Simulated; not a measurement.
# Stack of 1T-PtSe2 under alpha-Ga2Se3 ferroelectric layer, upper layer turned by 180° in a perpendicular field, part 2 of 2

Wanted: the out-of-plane response of the stack of 1T-PtSe2 under alpha-Ga2Se3 ferroelectric layer, upper layer turned by 180°. A positive field points along +c.

Plane-wave DFT, PBE-D3(BJ), built-in PAW.

So far. Step 2 (Relaxation): The lattice constant a goes from 3.795 to 3.755 Å.

## 3. Single point, field 0, start network

A sawtooth potential applies the field, turning back in the middle of the vacuum. With the dipole correction the typed value is the field outside the slab. The induced dipole is small, so the SCF threshold is tight.

The cell differs from the one that the last finished run ended in (c 54.838 → 30.618 Å).

input.yaml

```yaml
crystal:
  lattice:
    - [3.7545766758, 0.0, 0.0]
    - [-1.8772883379, 3.2515587817, 0.0]
    - [0.0, 0.0, 30.6182451628]
  atoms:
    - { symbol: Se, position: [0.6666666667, 0.3333333333, 0.2939423847] }
    - { symbol: Pt, position: [0.0, 0.0, 0.3363362601] }
    - { symbol: Se, position: [0.3333333333, 0.6666666667, 0.378615267] }
    - { symbol: Se, position: [0.3333333333, 0.6666666667, 0.4977860071] }
    - { symbol: Ga, position: [0.0, 0.0, 0.5360590698] }
    - { symbol: Se, position: [0.0, 0.0, 0.6124946408] }
    - { symbol: Ga, position: [0.6666666667, 0.3333333333, 0.6646959574] }
    - { symbol: Se, position: [0.3333333333, 0.6666666667, 0.7060576153] }
kpoints:
  mp_grid: { grid: [12, 12, 1] }
  band_path:
    path: [[0, 0, 0], [0.5, 0, 0], [0.33333333, 0.33333333, 0], [0, 0, 0]]
    npoints: 16
hamiltonian:
  xc: pbe
  dispersion: d3bj
scf:
  occupations: { method: fermi_dirac, width: 0.02585 }
  convergence: { dr2_threshold: 1.0e-10 }
efield:
  axis: 3
  dipole_correction: true
  ramp_position: 0.97
  ramp_width: 0.06
  amplitude: 0
output:
  dos: { projected: true, e_range: [-6, 5] }
  write_potential: true
  write_density: true
  volumetric_format: npy
  elf: true
```

The run is started by

```bash
$ dft run input.yaml --threads 4 --pin off --max-ram 6144MiB --backend cpu --events-out ev --progress --plain --runs-dir out
```

Numbers of over 12 decimals in the logs are rounded to 6 here.

The log of the run:

```text
[...]
Crystal: 8 atoms, lattice volume = 373.794 Å³
Basis set: ecut = 420 eV, 7339 PW (Γ)
Bands: 75, of which v1, the nominal top of the filled ones, is band 62 counted from 1 (61 counted from 0)
Symmetry: 6 space group operations
[...]
k-points: 19 of 144 (time reversal used)
[...]
SCF iter   1: F=—  HF=-47440.525423 eV  |F-HF|=—  |Δ(HF+E_count)|=         —  Δρ=1.74e-3  dr2=1.27e-1  ethr=1.77e-3  p=-0.026 e·Å  D=-1.27e-2 V/Å  ΔV_dip=0.39 eV  dr2_dipole=3.61e-2  V_vac-E_F(+/−)=5.27/4.88 eV  ⟨swp⟩=7.2  Hψ=5596  notcnv=0  defer=9
efield: sawtooth ramp at fractional position 0.9700 (set: `efield.ramp_position`, or a place that a band, a saddle search or an elastic batch's reference lends), width 0.0600; the density the first Hamiltonian is built on has a dipole p = -0.026 e·Å; the dipole correction subtracts the counter field D = -1.27e-2 V/Å, which shifts the + side's vacuum level by +0.39 eV against the − side's; the planar-averaged density in the ramp window peaks in size at 1.6e-5 e/Å³
[...]
SCF iter   2: F=—  HF=-47440.532892 eV  |F-HF|=—  |Δ(HF+E_count)|=   7.47e-3  Δρ=2.24e-3  dr2=2.63e-1  ethr=1.02e-4  p=-0.107 e·Å  D=-5.16e-2 V/Å  ΔV_dip=1.58 eV  dr2_dipole=7.74e-2  V_vac-E_F(+/−)=6.01/4.43 eV  ⟨swp⟩=2.9  Hψ=2246  notcnv=0  defer=160
[...]
SCF iter  13: F=-47440.508672 eV  HF=-47440.508672 eV  |F-HF|=7.28e-11  |Δ(HF+E_count)|=  3.64e-11  Δρ=6.06e-8  dr2=1.11e-11  ethr=1.00e-12  p=-0.070 e·Å  D=-3.40e-2 V/Å  ΔV_dip=1.04 eV  dr2_dipole=2.01e-12  V_vac-E_F(+/−)=5.64/4.60 eV  ⟨swp⟩=12.4  Hψ=4573  notcnv=0
SCF 1 converged in 13 iterations: F = -47440.508672 eV  dr2 = 1.11e-11
[...]
NSCF: frozen V_eff on 49 k-points
efield: sawtooth ramp at fractional position 0.9700 (kept from the solve that this one continues, or follows in the run), width 0.0600; the density the first Hamiltonian is built on has a dipole p = -0.070 e·Å; the dipole correction subtracts the counter field D = -3.40e-2 V/Å, which shifts the + side's vacuum level by +1.04 eV against the − side's; the planar-averaged density in the ramp window peaks in size at 1.3e-5 e/Å³
[...]
SCF converged after 13 iterations
Free energy (F): -47440.508672 eV
[...]
Internal energy: -47440.508671 eV  (E = F + TS)
E sigma→0 (E₀):  -47440.508672 eV
Entropy (-TS):   -0.000001 eV (-0.000 meV/atom)
Fermi energy:    2.006450 eV
Dipole field:    D = -0.033986 V/Å  (p = -0.070205 e·Å, saw-weighted, corrected)
Work function:   Φ+ = 5.6393 eV   Φ− = 4.5987 eV
Levels:          The Fermi level and band energies are counted from a zero that moves with the ramp; work functions are not
[...]
--- Band table (eV; the first three rows and the last of 19) ---
  k-point 0: bands = [... 58 lower, 1.3950, 1.3950, 1.5344, 1.5344, 2.8843, 3.8220, 3.8220, 3.8735, ... 9 higher]
  k-point 1: bands = [... 58 lower, 0.8702, 1.0861, 1.2931, 1.6863, 3.3077, 3.3536, 3.7116, 4.2845, ... 9 higher]
  k-point 2: bands = [... 58 lower, 0.7192, 0.7592, 0.9258, 1.7197, 2.5330, 3.5134, 3.7659, 4.5459, ... 9 higher]
  k-point 18: bands = [... 58 lower, -0.4309, -0.0864, -0.0147, 1.0779, 2.6596, 2.7054, 3.5804, 4.0965, ... 9 higher]
```

The job ended after 68 s (4 threads of Intel Xeon at 2.50GHz (Skylake/Cascade Lake), shared host; peak memory 1.5 GiB; 4 min of CPU time).

Numbers from this step:

| Quantity | Value |
| --- | --- |
| dipole along the normal | -0.07021 e·Å |
| gap along the path | 0.5494 eV |
| smallest direct gap along the path | 0.5966 eV |
| step between the vacuum levels | 1.041 eV |
| ionisation energy, upper face | 5.922 eV |
| electron affinity, upper face | 5.373 eV |
| ionisation energy, lower face | 4.882 eV |
| gap, the smaller of path and mesh | 0.5494 eV |

Running mean over a fixed 2.7 Å (it still follows the layers) of the planar mean; the ramp of the sawtooth is left out. The electron's electrostatic potential energy less the Fermi level by z:

| z (Å) | electron's electrostatic potential energy less the Fermi level (eV) |
| --- | --- |
| 4 | 4.60 |
| 5 | 4.60 |
| 6 | 4.55 |
| 7 | 3.79 |
| 8 | 0.810 |
| 9 | -4.60 |
| 10 | -8.35 |
| 11 | -7.65 |
| 12 | -2.15 |
| 13 | 1.67 |
| 14 | 1.20 |
| 15 | -2.57 |
| 16 | -4.39 |
| 17 | -2.61 |
| 18 | -1.16 |
| 19 | -2.12 |
| 20 | -3.73 |
| 21 | -3.54 |
| 22 | -0.592 |
| 23 | 3.14 |
| 24 | 5.38 |
| 25 | 5.63 |
| 26 | 5.64 |
| 27 | 5.64 |

The density of states has structure finer than the step of the table below, so its rows give means over 0.2 eV, whole bins alone (the curve runs from -6 to 2.24 eV). Peaks (eV: height): -5.89: 15.8, -4.81: 10.1, -4.57: 14.2, -3.35: 17.0, -1.51: 10.5, 1.22: 11.9, 1.55: 9.93.

Density of states against energy, zero at the Fermi level of the run, which the smearing sets inside the gap; means over each step:

energy (eV), density of states (states/eV a cell) and a bar:
```
     -5.8        7.4 #######################
     -5.6        3.3 ##########
     -5.4        3.7 ############
     -5.2        1.9 ######
     -5.0        1.8 ######
     -4.8        7.1 ######################
     -4.6        9.6 ##############################
     -4.4        6.3 ####################
     -4.2        6.5 ####################
     -4.0        4.8 ###############
     -3.8        3.8 ############
     -3.6        3.3 ##########
     -3.4        8.6 ###########################
     -3.2        8.5 ###########################
     -3.0        6.1 ###################
     -2.8        5.3 #################
     -2.6        5.0 ###############
     -2.4        7.5 #######################
     -2.2        6.0 ###################
     -2.0        5.7 ##################
     -1.8        5.6 #################
     -1.6        6.3 ####################
     -1.4        6.6 #####################
     -1.2        4.9 ###############
     -1.0        5.1 ################
     -0.8        3.1 ##########
     -0.6        2.7 ########
     -0.4        1.6 #####
     -0.2        0.0 
      0.0        0.0 
      0.2        0.0 
      0.4        1.7 #####
      0.6        4.4 ##############
      0.8        3.0 #########
      1.0        4.2 #############
      1.2        5.5 #################
      1.4        4.3 #############
      1.6        5.1 ################
      1.8        4.8 ###############
      2.0        2.9 #########
```

Projected DOS per atom over height of the atomic layer and energy from the Fermi level. Layers: Se Pt Se Se Ga Se Ga Se from below.

Ten even steps from '0' (0.00 states/eV) to '9' (3.49 states/eV), each cell a mean:
```
00011100
00023121
22201010
32300000
33300000
00000000
00000000
00000302
00100404
31300204
22200204
22220202
22220212
12140211
29251101
05020000
03021211
15131211
37321211
02100000
13100000
39400000
```
Columns: height of the atomic layer (Å) from 9 to 21.6 (not evenly spaced); rows upwards: energy from the Fermi level (eV) from -5.96 to 2.23.

The electronic bands at the labelled points (eV, zero at the Fermi level of the run, which the smearing sets inside the gap):

| point | band 59 | band 60 | band 61 | band 62 | band 63 | band 64 | band 65 | band 66 |
| --- | --- | --- | --- | --- | --- | --- | --- | --- |
| Γ | -0.61 | -0.61 | -0.47 | -0.47 | 0.88 | 1.82 | 1.82 | 1.87 |
| halfway | -1.53 | -1.49 | -1.20 | -0.37 | 0.28 | 1.42 | 1.55 | 2.24 |
| M | -2.43 | -2.32 | -1.47 | -0.62 | 0.81 | 1.22 | 1.27 | 1.58 |
| halfway | -2.25 | -2.07 | -1.85 | -0.96 | 0.83 | 1.07 | 1.53 | 1.84 |
| K | -2.44 | -2.09 | -2.02 | -0.93 | 0.65 | 0.70 | 1.57 | 2.09 |
| halfway | -1.67 | -1.33 | -1.05 | -1.03 | 0.66 | 0.70 | 1.96 | 2.68 |
| Γ | -0.61 | -0.61 | -0.47 | -0.47 | 0.88 | 1.82 | 1.82 | 1.87 |

ELF in the ca plane at fractional y = 1.000, with atoms of Pt and Ga and Se within 0.2 Å of it. It is the smooth field of the valence electrons, not physical close to the nuclei.

Ten even steps from '0' (0.00) to '9' (0.81), each cell a mean:
```
00124688753210000000222001478645873000000000
01233466533210000012333222478999962112211000
23454333345543100135665332357899842245555320
56776432356775200367887532113455422468887642
78876521357787300478887631000111222479998753
67776522357776300478887631001233222478988752
45665433346654200256776432235788632357776531
12333345434321000023453323368999952123332210
00123577643210000001222112478868972000000000
00134788864210000000121011388513873000000000
```
Columns run along c (16.0 Å, from fractional 0.26 to 0.78 of the cell), rows up along a (3.8 Å). Atoms in or near the plane, at fractional coordinates: Pt at (0.34, 0.00), Ga at (0.54, 0.00), Se at (0.61, 0.00).

Valence density in the ca plane at fractional y = 1.000, with atoms of Pt and Ga and Se within 0.2 Å of it. It is the smooth field of the valence electrons, not physical close to the nuclei.

Ten steps, logarithmic in the rise over the least value, from '0' (0 e/Å³) to '9' (35 e/Å³), each cell a mean:
```
00000000000000000000025676410000000000137852
00000000000000000000013454210000000000113321
00000000000000000000111222110000000000111110
00000000000000000000111111111000000001111000
00000000000000000001111001111100000011110000
00000000000000000001111101111000000011110000
00000000000000000000111111111000000001111000
00000000000000000000012343210000000000112211
00000000000000000000014665310000000000125641
00000000000000000000025776410000000000148972
```
Columns run along c (16.0 Å, from fractional 0.05 to 0.58 of the cell), rows up along a (3.8 Å). Atoms in or near the plane, at fractional coordinates: Pt at (0.34, 0.00), Ga at (0.54, 0.00).

Electrostatic potential energy in the ca plane at fractional y = 1.000, with atoms of Pt and Ga and Se within 0.2 Å of it. With pseudopotentials it is smooth inside the atoms' cores, unlike the true potential.

Values in eV, 6 rows by 16 columns, each cell a mean:
```
  7   7   7   7   7   7   6   1 -33 -25   4   6   6   3 -17 -17
  7   7   7   7   7   7   6   2  -8  -4   3   6   6   3  -3  -3
  7   7   7   7   7   7   5  -1   3   1   0   5   5   0   1   4
  7   7   7   7   7   7   5   0   2   1   1   6   5   1   1   3
  7   7   7   7   7   7   6   3 -17 -10   4   6   6   3  -8  -8
  7   7   7   7   7   7   6   0 -36 -28   4   6   6   3 -19 -19
```
Columns run along c (16.0 Å, from fractional 0.05 to 0.58 of the cell; values clipped at the 3rd and 97th percentile), rows up along a (3.8 Å). Atoms in or near the plane, at fractional coordinates: Pt at (0.34, 0.00), Ga at (0.54, 0.00).

The gap is 0.55 eV, with the valence edge 5.92 eV and the conduction edge 5.37 eV under the upper vacuum level. Spin-orbit coupling, left out in this run, matters for the bands of elements this heavy.

## 4. Atoms held, field 0.1 V/Å

input.yaml, as its differences from that of step 3:

```diff
@@ -28,7 +28,6 @@
   dipole_correction: true
-  ramp_position: 0.97
-  ramp_width: 0.06
-  amplitude: 0
+  ramp_position: 0.9641
+  ramp_width: 0.0719
+  amplitude: 0.1
 output:
-  dos: { projected: true, e_range: [-6, 5] }
   write_potential: true
@@ -36,2 +35 @@
   volumetric_format: npy
-  elf: true
```

The log of the run:

```text
[...]
Crystal: 8 atoms, lattice volume = 373.794 Å³
Basis set: ecut = 420 eV, 7339 PW (Γ)
Bands: 75, of which v1, the nominal top of the filled ones, is band 62 counted from 1 (61 counted from 0)
Symmetry: 6 space group operations
[...]
k-points: 19 of 144 (time reversal used)
[...]
k-point 0: bands = [... 58 lower, 1.4586, 1.4586, 1.5956, 1.5956, 2.9227, 3.7445, 3.7445, 3.9378, ... 9 higher]
  k-point 1: bands = [... 58 lower, 0.8287, 1.1490, 1.3534, 1.7480, 3.2581, 3.3652, 3.6341, 4.3464, ... 9 higher]
  k-point 2: bands = [... 58 lower, 0.7104, 0.7800, 0.8852, 1.7812, 2.4554, 3.4359, 3.8097, 4.6009, ... 9 higher]
  k-point 18: bands = [... 58 lower, -0.3702, -0.1672, -0.0774, 1.1442, 2.5849, 2.6268, 3.6332, 4.1380, ... 9 higher]
[key lines of the parts left out:]
SCF converged after 18 iterations
Free energy (F): -47440.506182 eV
Fermi energy:    1.998840 eV
Dipole field:    D = 0.009894 V/Å  (p = 0.020438 e·Å, saw-weighted, corrected)
```

Run time: 89 s. Hardware: 4 threads; peak memory 1.3 GiB; 4.8 min of CPU time.

The dipole is 0.0204 e·Å, 0.0906 e·Å from its value without field, and the gap 0.411 eV.

## 5. Single point, field -0.1 V/Å

input.yaml, as its differences from that of step 4:

```diff
@@ -30,3 +30,3 @@
   ramp_width: 0.0719
-  amplitude: 0.1
+  amplitude: -0.1
 output:
```

The log of the run:

```text
[...]
Crystal: 8 atoms, lattice volume = 373.794 Å³
Basis set: ecut = 420 eV, 7339 PW (Γ)
Bands: 75, of which v1, the nominal top of the filled ones, is band 62 counted from 1 (61 counted from 0)
Symmetry: 6 space group operations
[...]
k-points: 19 of 144 (time reversal used)
[...]
k-point 0: bands = [... 58 lower, 1.3284, 1.3284, 1.4720, 1.4720, 2.8439, 3.8074, 3.9002, 3.9002, ... 9 higher]
  k-point 1: bands = [... 58 lower, 0.9297, 1.0211, 1.2315, 1.6227, 3.2764, 3.4215, 3.7898, 4.2207, ... 9 higher]
  k-point 2: bands = [... 58 lower, 0.7778, 0.8369, 0.9758, 1.6562, 2.6111, 3.5916, 3.7199, 4.4890, ... 9 higher]
  k-point 18: bands = [... 58 lower, -0.4935, -0.0050, 0.0501, 1.0099, 2.7342, 2.7847, 3.5258, 4.0531, ... 9 higher]
[key lines of the parts left out:]
SCF converged after 19 iterations
Free energy (F): -47440.520215 eV
Fermi energy:    2.013243 eV
Dipole field:    D = -0.077753 V/Å  (p = -0.160617 e·Å, saw-weighted, corrected)
```

Wall time 81 s (4 threads); peak memory 1.3 GiB.

The dipole is -0.161 e·Å, -0.0904 e·Å from its value without field, and the gap 0.691 eV.

## 6. Response, atoms held

This step: plane-wave DFT, PBE-D3(BJ), built-in PAW; response to a field along the normal, atoms held.

The dipoles give the slope, and the difference of two potentials shows where the field is screened.

Numbers from this step:

```
equivalent conductor thickness p/(ε₀AE) : 13.42 Å
distance between the outer atoms        : 12.62 Å
```

Dipole of the cell against applied field:

| applied field (V/Å) | dipole of the cell (e·Å) |
| --- | --- |
| -0.1000 | -0.161 |
| 0.0000 | -0.0702 |
| 0.1000 | 0.0204 |

Local field over the applied field, running mean. From the potentials at -0.1 and 0.1 V/Å; running mean over 2.8 Å. The local field over applied field by z:

z (Å), local field over applied field and a bar:
```
        5      0.993 ##############################
        6      0.951 #############################
        7      0.771 #######################
        8      0.461 #############
        9      0.163 ####
       10      0.026 
       11      0.044 #
       12      0.203 #####
       13      0.355 ##########
       14      0.335 ##########
       15      0.167 ####
       16      0.083 ##
       17      0.079 ##
       18      0.063 #
       19      0.050 #
       20      0.044 #
       21      0.091 ##
       22      0.266 #######
       23      0.588 #################
       24      0.872 ##########################
       25      0.980 #############################
       26      0.998 ##############################
```

Electrons, planar mean, per unit field. The induced electron density by z:

z (Å), induced electron density (e/Å³ per V/Å) and a bar from the least value:
```
      4.5    0.00001 ###############
      5.0    0.00003 ###############
      5.5    0.00008 ################
      6.0    0.00020 ################
      6.5    0.00052 ##################
      7.0    0.00123 #####################
      7.5    0.00249 ##########################
      8.0    0.00329 ##############################
      8.5    0.00179 #######################
      9.0    0.00102 ####################
      9.5    0.00044 #################
     10.0   -0.00001 ###############
     10.5   -0.00009 ###############
     11.0   -0.00019 ##############
     11.5   -0.00059 #############
     12.0   -0.00128 ##########
     12.5   -0.00249 ####
     13.0   -0.00152 ########
     13.5    0.00036 #################
     14.0    0.00216 #########################
     14.5    0.00224 #########################
     15.0    0.00091 ###################
     15.5    0.00043 #################
     16.0   -0.00049 #############
     16.5   -0.00136 #########
     17.0    0.00026 ################
     17.5    0.00091 ###################
     18.0    0.00012 ################
     18.5    0.00069 ##################
     19.0    0.00000 ###############
     19.5   -0.00153 ########
     20.0    0.00015 ################
     20.5    0.00105 ####################
     21.0   -0.00007 ###############
     21.5   -0.00069 ############
     22.0   -0.00145 #########
     22.5   -0.00342 
     23.0   -0.00290 ##
     23.5   -0.00144 #########
     24.0   -0.00058 #############
     24.5   -0.00021 ##############
     25.0   -0.00007 ###############
     25.5   -0.00002 ###############
     26.0   -0.00001 ###############
```

The smaller of the gaps on the path and on the k-mesh, counted as 0 under 0.03 eV. Gap against applied field:

| applied field (V/Å) | gap (eV) |
| --- | --- |
| -0.1000 | 0.691 |
| 0.0000 | 0.549 |
| 0.1000 | 0.411 |

By hand: between -0.1 and 0.1 V/Å the dipole changes by 0.1811 e·Å, a slope of 0.9053 e·Å²/V. A perfect conductor of thickness t has p = ε₀AEt, so t = 180.95 × 0.9053 / 12.208 = 13.42 Å (e/ε₀ = 180.95 V·Å, A in Å²).

The induced dipole is that of a conductor 13.42 Å thick.

## 7. Summary of results

- gap without field: 0.549 eV
- ionisation energy, upper face: 5.92 eV
- electron affinity, upper face: 5.37 eV
- step between the vacuum levels: 1.04 eV
- equivalent conductor thickness, atoms held: 13.4 Å

The induced dipole equals that of a perfect conductor 13.42 Å thick, while the outer atoms lie 12.62 Å apart; an out-of-plane ε follows only once a thickness t is chosen, by 1 − 1/ε = 13.42 Å / t. The two faces differ: the vacuum level above lies 1.04 eV higher than the one below. The gap goes from 0.55 eV to 0.69 eV at -0.1 V/Å. With the field reversed the gap is 0.41 eV at 0.1 V/Å. Semilocal functionals give gaps that are too small, and excitons are not included. Spin-orbit coupling is left out, which matters for the bands of elements this heavy.

[Logs are printed without paths, hosts, clocks, repeated set-up lines and the standing remarks that a program may print on its own settings, such as how far it seeks lower states.]

[Hosts, paths, dates, database ids (printed as entryN), source tags and the programs' standing remarks are cut or masked in the printed files.]

[Maps of the electrostatic potential energy from the program leave out the sawtooth potential of an applied field or a dipole correction, so their vacuum need not be flat; planar profiles and work functions include it.]

[The density of states shown here was stored with 400 of the rows of the run's finer table, so its peaks can read low, often by over a quarter, or be missed, and its means over a window can be off by a tenth or more.]
